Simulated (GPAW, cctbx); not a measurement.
# HfB2: what bonding does to one electron reflection, worked out

HfB2, P6/mmm (no. 191), a = 3.1473 Å, b = 3.1473 Å, c = 3.4956 Å, α = 90.00°, β = 90.00°, γ = 120.00°.

| atom | mult. | x | y | z |
| --- | --- | --- | --- | --- |
| Hf1 | 1 | 0 | 0 | 0 |
| B1 | 2 | 1/3 | 2/3 | 1/2 |

The structure was built from the AlB2 structure type, with a starting volume within about 10 % of a database entry's, and then relaxed; it need not be the stable form.

A DFT run (GPAW, PBE, 550 eV, 9×9×7 k-points (along the axes of the calculation cell), Fermi–Dirac width 0.1 eV) gives the static X-ray structure factor of 001 as 57.590 e for the conventional cell; superposed free atoms give 57.950 e. **Problem.** Find the Fourier component V of the crystal potential and the two-beam extinction distance at 120 kV in both cases.

**1. Geometry**

The cell volume is Ω = 29.99 Å³ and d(001) = 3.4956 Å, so g = 1/d = 0.2861 Å⁻¹.

**2. The nuclei**

Electrons feel nuclei as well as electrons, so the nuclear charges are summed with the same phases.

Phase sums Σ exp(2πi h·x), turned so that the total is real and positive: Hf +1.000, B -2.000. Then F_Z = 72 × (+1.000) + 5 × (-2.000) = 62.00 e. The electron term has the same sign for this reflection.

**3. Mott–Bethe**

Poisson's equation, term by term, gives V = (e/4πε₀)(F_Z − F)/(πΩg²), with e/4πε₀ = 14.3996 V Å.

The prefactor is 14.3996 × 3.4956²/(π × 29.99) = 1.86780 V per electron. Free atoms: (62.00 − 57.950) × 1.86780 = 7.565 V. Crystal: (62.00 − 57.590) × 1.86780 = 8.237 V. F changes by -0.62 % and V by +8.9 %: the same 0.36 e is measured against F_Z − F = 4.0 e in place of F = 58.0 e.

**4. Extinction distance**

In the two-beam case ξ = 1/(λU) with U = 2γm₀eV/h², that is ξ = 150.41 V Å²/(γλV).

At 120 kV, λ = 0.03349 Å and γ = 1.2348. Free atoms: ξ = 481 Å. Crystal: ξ = 442 Å. The thickness fringes go as sin²(πt/ξ), so the two patterns slip by a quarter of a period when t|1/ξ₁ − 1/ξ₀| = 1/4, at t ≈ 135 nm. Thermal motion, absorption and many-beam coupling, left out here, change a real pattern.

**5. Answer**

V(001) is 8.24 V against 7.56 V, and ξ is 442 against 481 Å. Limits: static atoms, two beams.

Wall times of the underlying runs (HfB2), on shared hosts:

| program | run | level | atoms | k-mesh | cutoff | hardware | wall time |
| --- | --- | --- | --- | --- | --- | --- | --- |
| GPAW | relaxation | PBE | 3 | 7×7×5 | 670 eV | 4 MPI ranks of Arm Neoverse V1 | 15 s |
| GPAW | SCF and density | PBE | 3 | 9×9×7 | 550 eV | 4 MPI ranks of Arm Neoverse V1 | 7.7 s |
| cctbx | structure factors | – | – | – | – | 1 thread of Arm Neoverse V1 | 0.32 s |

Each time is that of one step. Some steps read the files of earlier runs, which need not all be listed here.
